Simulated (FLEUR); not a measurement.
# Magnetic state of NdSb from several starts, part 2 of 3

Aim: find out whether NdSb carries moments, and which collinear order costs least.

FLEUR MaX-R8.1; LDA (VWN) with U = 6.7 eV, J = 0.7 eV on Nd f; all-electron FLAPW, Dirac cores, scalar-relativistic bands.

So far, largest spin moment in the muffin-tin sphere (μB): step 2 (order 1, typed as ferro +) 3.03.

**3. Run 2 (antiferro q=(0,1/2,1/2) +-)**

Reversing part of the moments tests the sign of the couplings between them.

The cell is doubled to 4 atoms to hold this order. The mesh is halved along the doubled vector, so that both cells sample the same points. The k list default-1 (kpts.xml, not shown) is a Γ-centred 8×4×8 mesh.

The input, inp.xml:

```
<?xml version="1.0" encoding="UTF-8" standalone="no"?>
<fleurInput fleurInputVersion="0.39">
   <comment>
      NdSb
   </comment>
   <calculationSetup>
      <cutoffs Kmax="3.6" Gmax="10.8" GmaxXC="10.8" numbands="0"/>
      <scfLoop itmax="130" minDistance="0.0001" maxIterBroyd="15" imix="Anderson" alpha="0.05" precondParam="0.0" spinf="2.0" sdNocoIR="T"/>
      <coreElectrons ctail="T" frcor="F" kcrel="0" coretail_lmax="0"/>
      <xcFunctional name="vwn" relativisticCorrections="F"/>
      <magnetism jspins="2"/>
      <soc l_soc="F" theta="0.0" phi="0.0" spav="F"/>
      <expertModes spex="0" secvar="F"/>
      <geometryOptimization l_f="F" forcealpha="1.0" forcemix="BFGS" epsdisp="0.00001" epsforce="0.00001"/>
      <ldaU l_linMix="F" mixParam="0.05" spinf="1.0"/>
   </calculationSetup>
   <cell>
      <bzIntegration valenceElectrons="58.0" mode="hist" fermiSmearingEnergy="0.00110248">
         <kPointListSelection listName="default-1"/>
         <xi:include xmlns:xi="http://www.w3.org/2001/XInclude" href="kpts.xml"> </xi:include>
      </bzIntegration>
      <xi:include xmlns:xi="http://www.w3.org/2001/XInclude" href="sym.xml"> </xi:include>
      <bulkLattice scale="1.0">
         <bravaisMatrix>
            <row-1>    0.0000000000000000     5.9885420888573995     5.9885420888573995</row-1>
            <row-2>   11.9770841777147989     0.0000000000000000    11.9770841777147989</row-2>
            <row-3>   11.9770841777147989     5.9885420888573995     5.9885420888573995</row-3>
         </bravaisMatrix>
      </bulkLattice>
   </cell>
   <atomSpecies>
      <species name="Neodymium 3.000" element="Nd" atomicNumber="60">
         <mtSphere radius="2.8" gridPoints="1201" logIncrement="0.0108"/>
         <atomicCutoffs lmax="10" lnonsphr="8"/>
         <electronConfig flipSpins="F">
            <coreConfig>(1s1/2) (2s1/2) (2p1/2) (2p3/2) (3s1/2) (3p1/2) (3p3/2) (4s1/2) (3d3/2) (3d5/2) (4p1/2) (4p3/2) (4d3/2) (4d5/2)</coreConfig>
            <valenceConfig>(5s1/2) (5p1/2) (5p3/2) (6s1/2) (4f5/2) (4f7/2)</valenceConfig>
            <stateOccupation state="(4f5/2)" spinUp="1.2142857142857" spinDown="0.5"/>
            <stateOccupation state="(4f7/2)" spinUp="2.2857142857143" spinDown="0.0"/>
         </electronConfig>
         <energyParameters s="6" p="6" d="5" f="4"/>
         <ldaU l="3" U="6.7" J="0.7" l_amf="F"/>
         <lo type="SCLO" l="0" n="5" eDeriv="0"/>
         <lo type="SCLO" l="1" n="5" eDeriv="0"/>
      </species>
      <species name="Neodymium -3.000" element="Nd" atomicNumber="60">
         <mtSphere radius="2.8" gridPoints="1201" logIncrement="0.0108"/>
         <atomicCutoffs lmax="10" lnonsphr="8"/>
         <electronConfig flipSpins="F">
            <coreConfig>(1s1/2) (2s1/2) (2p1/2) (2p3/2) (3s1/2) (3p1/2) (3p3/2) (4s1/2) (3d3/2) (3d5/2) (4p1/2) (4p3/2) (4d3/2) (4d5/2)</coreConfig>
            <valenceConfig>(5s1/2) (5p1/2) (5p3/2) (6s1/2) (4f5/2) (4f7/2)</valenceConfig>
            <stateOccupation state="(4f5/2)" spinUp="0.5" spinDown="1.2142857142857"/>
            <stateOccupation state="(4f7/2)" spinUp="0.0" spinDown="2.2857142857143"/>
         </electronConfig>
         <energyParameters s="6" p="6" d="5" f="4"/>
         <ldaU l="3" U="6.7" J="0.7" l_amf="F"/>
         <lo type="SCLO" l="0" n="5" eDeriv="0"/>
         <lo type="SCLO" l="1" n="5" eDeriv="0"/>
      </species>
      <species name="Antimony (Sb)" element="Sb" atomicNumber="51">
         <mtSphere radius="2.8" gridPoints="1201" logIncrement="0.0108"/>
         <atomicCutoffs lmax="10" lnonsphr="8"/>
         <electronConfig flipSpins="F">
            <coreConfig>(1s1/2) (2s1/2) (2p1/2) (2p3/2) (3s1/2) (3p1/2) (3p3/2) (4s1/2) (3d3/2) (3d5/2) (4p1/2) (4p3/2)</coreConfig>
            <valenceConfig>(5s1/2) (4d3/2) (4d5/2) (5p1/2) (5p3/2)</valenceConfig>
            <stateOccupation state="(5p1/2)" spinUp="0.500000" spinDown="0.500000"/>
            <stateOccupation state="(5p3/2)" spinUp="1.000000" spinDown="1.000000"/>
         </electronConfig>
         <energyParameters s="5" p="5" d="5" f="4"/>
         <lo type="SCLO" l="2" n="4" eDeriv="0"/>
      </species>
   </atomSpecies>
   <atomGroups>
      <atomGroup species="Neodymium 3.000">
         <relPos label="                   1">.0000000000 .0000000000 .0000000000</relPos>
         <force calculate="T" relaxXYZ="TTT"/>
      </atomGroup>
      <atomGroup species="Neodymium -3.000">
         <relPos label="                   2">.0000000000 1.000/2.000 .0000000000</relPos>
         <force calculate="T" relaxXYZ="TTT"/>
      </atomGroup>
      <atomGroup species="Antimony (Sb)">
         <relPos label="                   3">1.000/2.000 .0000000000 1.000/2.000</relPos>
         <force calculate="T" relaxXYZ="TTT"/>
      </atomGroup>
      <atomGroup species="Antimony (Sb)">
         <relPos label="                   4">1.000/2.000 1.000/2.000 1.000/2.000</relPos>
         <force calculate="T" relaxXYZ="TTT"/>
      </atomGroup>
   </atomGroups>
   <output dos="F" band="F" slice="F">
      <bandDOS minEnergy="-.5*Htr" maxEnergy="0.5*Htr" sigma="0.015" storeEVData="T"/>
      <plotting iplot="0" polar="F">
         <plot TwoD="T" vec1="  1.0  0.0  0.0" vec2="  0.0  1.0  0.0" vec3="  0.0  0.0  1.0" zero="  0.0  0.0  0.0" file="plot"/>
      </plotting>
      <moessbauerParams electricFieldGradient="F" isomerShift="F" coreHyperfine="F" valenceHyperfine="F"/>
   </output>
</fleurInput>
```

The input, crystal.txt:

```
NdSb
&input film=F cartesian=F /
0.00000000000  3.16900000000  3.16900000000
6.33800000000  0.00000000000  6.33800000000
6.33800000000  3.16900000000  3.16900000000
1.8897261246
1.0 1.0 1.0

4
60 0.00000000000  0.00000000000  0.00000000000 : 3.000
60 0.00000000000  0.50000000000  0.00000000000 : -3.000
51 0.50000000000  0.00000000000  0.50000000000
51 0.50000000000  0.50000000000  0.50000000000

&kpt div1=8 div2=4 div3=8 gamma=T /
```

The run is started by

```console
$ OMP_NUM_THREADS=1 inpgen -f crystal.txt > inpgen.log  # inp.xml is then edited as shown
$ OMP_NUM_THREADS=1 mpirun -n 4 fleur_MPI > fleur.log
```

The program printed:

```text
[banner, memory and clock lines left out]
Welcome to FLEUR        (www.flapw.de)
      MaX-Release 8.1          (www.max-centre.eu)

 ========== k-point set info ==========
 Selected k-point list: default-1
 k-point list type: mesh
 0 x 0 x 0
 Number of k points: 80

 ------------Calculation Setup---------------------------
 Number of PE/node        :            4
 Number of OMP-threads    :            1
 k-points in parallel     :            4
 pe's per k-point         :            1
 No of k-point loops      :           20
 Eigenvalue solver        :       lapack
 Number of basis functions:          732
 Approximate size of matrices (H+S) per k-point:         0.008 GB
 Iteration:     1   Distance:      29.85739675 me/bohr^3
 Iteration:     2   Distance:      27.93564653 me/bohr^3
 Iteration:     3   Distance:      22.49972160 me/bohr^3
 Iteration:     4   Distance:      55.79831263 me/bohr^3
 Iteration:     5   Distance:      59.77250405 me/bohr^3
 Iteration:     6   Distance:      60.25993425 me/bohr^3
 Iteration:     7   Distance:       2.24062954 me/bohr^3
 Iteration:     8   Distance:       1.89007668 me/bohr^3
 Iteration:     9   Distance:       1.35267375 me/bohr^3
 Iteration:    10   Distance:       1.23041645 me/bohr^3
 Iteration:    11   Distance:       1.14984317 me/bohr^3
 Iteration:    12   Distance:       1.04748498 me/bohr^3
 Iteration:    13   Distance:       0.99914503 me/bohr^3
 Iteration:    14   Distance:       0.86013580 me/bohr^3
 Iteration:    15   Distance:       0.85385387 me/bohr^3
 Iteration:    16   Distance:       0.78666711 me/bohr^3
 Iteration:    17   Distance:       0.56234499 me/bohr^3
 Iteration:    18   Distance:       0.18520930 me/bohr^3
 Iteration:    19   Distance:       0.09818392 me/bohr^3
 Iteration:    20   Distance:       0.04374312 me/bohr^3
 Iteration:    21   Distance:       0.06600201 me/bohr^3
 Iteration:    22   Distance:       0.00815855 me/bohr^3
 Iteration:    23   Distance:       0.00089218 me/bohr^3
 Iteration:    24   Distance:       0.00089883 me/bohr^3
 Iteration:    25   Distance:       0.00165958 me/bohr^3
 Iteration:    26   Distance:       0.00010156 me/bohr^3
 Iteration:    27   Distance:       0.00012578 me/bohr^3
 Iteration:    28   Distance:       0.00001742 me/bohr^3

 ********************************************************************
 Run finished successfully
 Stop message:
   all done
 ********************************************************************

--- out.xml (last complete iteration) ---
<iteration numberForCurrentRun="   28" overallNumber="   28">
         [... left out ...]
         <bandgap value="0.0000188708" units="eV"/>
         <sumValenceSingleParticleEnergies value="-21.5185406801" units="Htr"/>
         <FermiEnergy value="0.2696533556" units="Htr"/>
         <valenceDensity>
            <mtCharges spin="1">
               <mtCharge atomType="1" total="7.4068218" s="1.0466238" p="2.9195692" d="0.4257749" f="3.0130033"/>
               <mtCharge atomType="2" total="4.3534496" s="1.0424216" p="2.9052310" d="0.3692933" f="0.0346439"/>
               <mtCharge atomType="3" total="6.9040601" s="0.7431350" p="1.1496156" d="5.0042075" f="0.0053426"/>
               <mtCharge atomType="4" total="6.8891445" s="0.7416902" p="1.1352163" d="5.0048373" f="0.0055363"/>
            </mtCharges>
            <mtCharges spin="2">
               <mtCharge atomType="1" total="4.3534497" s="1.0424216" p="2.9052310" d="0.3692934" f="0.0346439"/>
               <mtCharge atomType="2" total="7.4068217" s="1.0466238" p="2.9195692" d="0.4257748" f="3.0130033"/>
               <mtCharge atomType="3" total="6.8891445" s="0.7416902" p="1.1352162" d="5.0048373" f="0.0055363"/>
               <mtCharge atomType="4" total="6.9040601" s="0.7431350" p="1.1496156" d="5.0042075" f="0.0053426"/>
            </mtCharges>
            <spinDependentCharge spin="1" total="29.0000000" interstitial="3.4465240" mtSpheres="25.5534760"/>
            <spinDependentCharge spin="2" total="29.0000000" interstitial="3.4465240" mtSpheres="25.5534760"/>
            <totalCharge value="58.0000000000"/>
         </valenceDensity>
         [... left out ...]
         <magneticMomentsInMTSpheres units="muBohr">
            <globalMagMoment atomType="1" vec="0.00000   0.00000   3.05337"/>
            <localMagMoment atomType="1" vec="0.00000   0.00000   3.05337"/>
            <globalMagMoment atomType="2" vec="0.00000   0.00000  -3.05337"/>
            <localMagMoment atomType="2" vec="0.00000   0.00000  -3.05337"/>
            <globalMagMoment atomType="3" vec="0.00000   0.00000   0.01492"/>
            <localMagMoment atomType="3" vec="0.00000   0.00000   0.01492"/>
            <globalMagMoment atomType="4" vec="0.00000   0.00000  -0.01492"/>
            <localMagMoment atomType="4" vec="0.00000   0.00000  -0.01492"/>
         </magneticMomentsInMTSpheres>
         [... left out ...]
         <totalEnergy value="   -32202.9747177563" units="Htr">
            <sumOfEigenvalues value="   -19716.8146760094">
               <coreElectrons value="-19695.2961353293"/>
               <valenceElectrons value="-21.5185406801"/>
            </sumOfEigenvalues>
            <densityCoulombPotentialIntegral value="-53124.1347894544"/>
            <densityEffectivePotentialIntegral value="-54136.1998136971"/>
            <chargeDenXCDenIntegral value="-762.9681859324"/>
            <FockExchangeEnergyValence value="0.0000000000"/>
            <FockExchangeEnergyCore value="0.0000000000"/>
         [... left out ...]
            <dftUCorrection value="-0.7088412597"/>
            <tkbTimesEntropy value="0.0000749888"/>
            <freeEnergy value="-32202.9747927451"/>
            <extrapolationTo0K value="-32202.9747552507"/>
         </totalEnergy>
         [... left out ...]
         <ldaUDensityMatrixConvergence>
            <distance spin="1" distance="0.000001"/>
            <distance spin="2" distance="0.000001"/>
         </ldaUDensityMatrixConvergence>
         <densityConvergence units="me/bohr^3">
            <chargeDensity spin="1" distance="0.0000112284"/>
            <chargeDensity spin="2" distance="0.0000114572"/>
            <overallChargeDensity distance="0.0000145279"/>
            <spinDensity distance="0.0000174249"/>
         </densityConvergence>
      </iteration>
```

The job ended after 5 min (4 MPI ranks of Arm Neoverse V2, shared host; peak memory 0.59 GiB; 20 min of CPU time).

Spin moment in the muffin-tin sphere by atom:

```csv
atom,spin moment in the muffin-tin sphere (μB)
Nd1,3.05
Nd2,-3.05
Sb3,0.01
Sb4,-0.01
```

This step gave:

```
free energy                                                       : -876287.5854 eV
program's band gap on this mesh (in a metal only a level spacing) : 1.89e-5 eV
magnetization                                                     : 0 μB
final state                                                       : antiferromagnetic
```

It lies 2.95 meV a seeded atom under the first start, and its largest moment is 3.05 μB against 3.03 μB.

**4. Start 3: antiferro q=(0,0,1/2) +-**

Another pattern of signs weighs the neighbour shells otherwise.

This order needs a doubled cell of 4 atoms. The mesh is halved along the doubled vector, so that both cells sample the same points. The k list default-1 (kpts.xml, not shown) is a Γ-centred 8×8×4 mesh.

inp.xml, as its differences from that of step 3:

```diff
@@ -25,4 +25,4 @@
             <row-1>    0.0000000000000000     5.9885420888573995     5.9885420888573995</row-1>
-            <row-2>   11.9770841777147989     0.0000000000000000    11.9770841777147989</row-2>
-            <row-3>   11.9770841777147989     5.9885420888573995     5.9885420888573995</row-3>
+            <row-2>    5.9885420888573995     0.0000000000000000     5.9885420888573995</row-2>
+            <row-3>   11.9770841777147989    11.9770841777147989     0.0000000000000000</row-3>
          </bravaisMatrix>
@@ -78,3 +78,3 @@
       <atomGroup species="Neodymium -3.000">
-         <relPos label="                   2">.0000000000 1.000/2.000 .0000000000</relPos>
+         <relPos label="                   2">.0000000000 .0000000000 1.000/2.000</relPos>
          <force calculate="T" relaxXYZ="TTT"/>
@@ -82,7 +82,4 @@
       <atomGroup species="Antimony (Sb)">
-         <relPos label="                   3">1.000/2.000 .0000000000 1.000/2.000</relPos>
-         <force calculate="T" relaxXYZ="TTT"/>
-      </atomGroup>
-      <atomGroup species="Antimony (Sb)">
-         <relPos label="                   4">1.000/2.000 1.000/2.000 1.000/2.000</relPos>
+         <relPos label="                   3">1.000/2.000 1.000/2.000 1.000/4.000</relPos>
+         <relPos label="                   4">1.000/2.000 1.000/2.000 -1.000/4.000</relPos>
          <force calculate="T" relaxXYZ="TTT"/>
```

The input, crystal.txt:

```
NdSb
&input film=F cartesian=F /
0.00000000000  3.16900000000  3.16900000000
3.16900000000  0.00000000000  3.16900000000
6.33800000000  6.33800000000  0.00000000000
1.8897261246
1.0 1.0 1.0

4
60 0.00000000000  0.00000000000  0.00000000000 : 3.000
60 0.00000000000  0.00000000000  0.50000000000 : -3.000
51 0.50000000000  0.50000000000  0.25000000000
51 0.50000000000  0.50000000000  0.75000000000

&kpt div1=8 div2=8 div3=4 gamma=T /
```

The program printed:

```text
[banner, memory and clock lines left out]
Welcome to FLEUR        (www.flapw.de)
      MaX-Release 8.1          (www.max-centre.eu)

 ========== k-point set info ==========
 Selected k-point list: default-1
 k-point list type: mesh
 0 x 0 x 0
 Number of k points: 80

 [... set-up left out ...]
 Iteration:     1   Distance:      29.85479929 me/bohr^3
 Iteration:     2   Distance:      27.93685723 me/bohr^3
 Iteration:     3   Distance:      22.53023551 me/bohr^3
 Iteration:     4   Distance:      55.68365940 me/bohr^3
 Iteration:     5   Distance:      59.78215353 me/bohr^3
[...]
[... left out ...]
            <freeEnergy value="-32202.9749213825"/>
            <extrapolationTo0K value="-32202.9748842300"/>
         </totalEnergy>
         [... left out ...]
         <ldaUDensityMatrixConvergence>
            <distance spin="1" distance="0.000010"/>
            <distance spin="2" distance="0.000009"/>
         </ldaUDensityMatrixConvergence>
         <densityConvergence units="me/bohr^3">
            <chargeDensity spin="1" distance="0.0000286003"/>
            <chargeDensity spin="2" distance="0.0000319666"/>
            <overallChargeDensity distance="0.0000484787"/>
            <spinDensity distance="0.0000364622"/>
         </densityConvergence>
      </iteration>
```

It took 4.8 min on 4 MPI ranks; peak memory 0.62 GiB.

Spin moment in the muffin-tin sphere by atom:

```csv
atom,spin moment in the muffin-tin sphere (μB)
Nd1,3.07
Nd2,-3.07
Sb3,0.00
Sb4,0.00
```

Read from the output:

* free energy: -876287.5889 eV
* program's band gap on this mesh (in a metal only a level spacing): 0.001058 eV
* magnetization: 0 μB
* final state: antiferromagnetic

It lies 4.70 meV a seeded atom under the first start, and its largest moment is 3.07 μB against 3.03 μB.

**5. Energies of the orders**

Free energies are divided by the number of seeded atoms, so that cells of unlike size compare. Wavevectors q in the names are fractions of the primitive cell's reciprocal vectors.

Orders:

```csv
start,final state,typed order kept,energy over the lowest (meV a seeded atom),largest sphere moment (μB),net moment (μB a primitive cell),mesh matched,CPU time (s)
ferro +,ferromagnetic,yes,4.7,3.032,3.022,yes,100.7
"antiferro q=(0,1/2,1/2) +-",antiferromagnetic,yes,1.75,3.053,0,yes,1197
"antiferro q=(0,0,1/2) +-",antiferromagnetic,yes,0,3.066,0,yes,1163
```

(Part 2 of 3 ends here.)

[Logs and program files are shortened in this print: banners, set-up blocks, solver, clock and traceback lines can be left out without a mark of their own.]

[Logs are printed without paths, hosts, clocks, repeated set-up lines and the standing remarks that a program may print on its own settings, such as how far it seeks lower states.]

[Hosts, paths, dates, database ids (printed as entryN), source tags and the programs' standing remarks are cut or masked in the printed files.]

[Where a cell is said to come from a database of computed structures, the database is the Materials Project.]
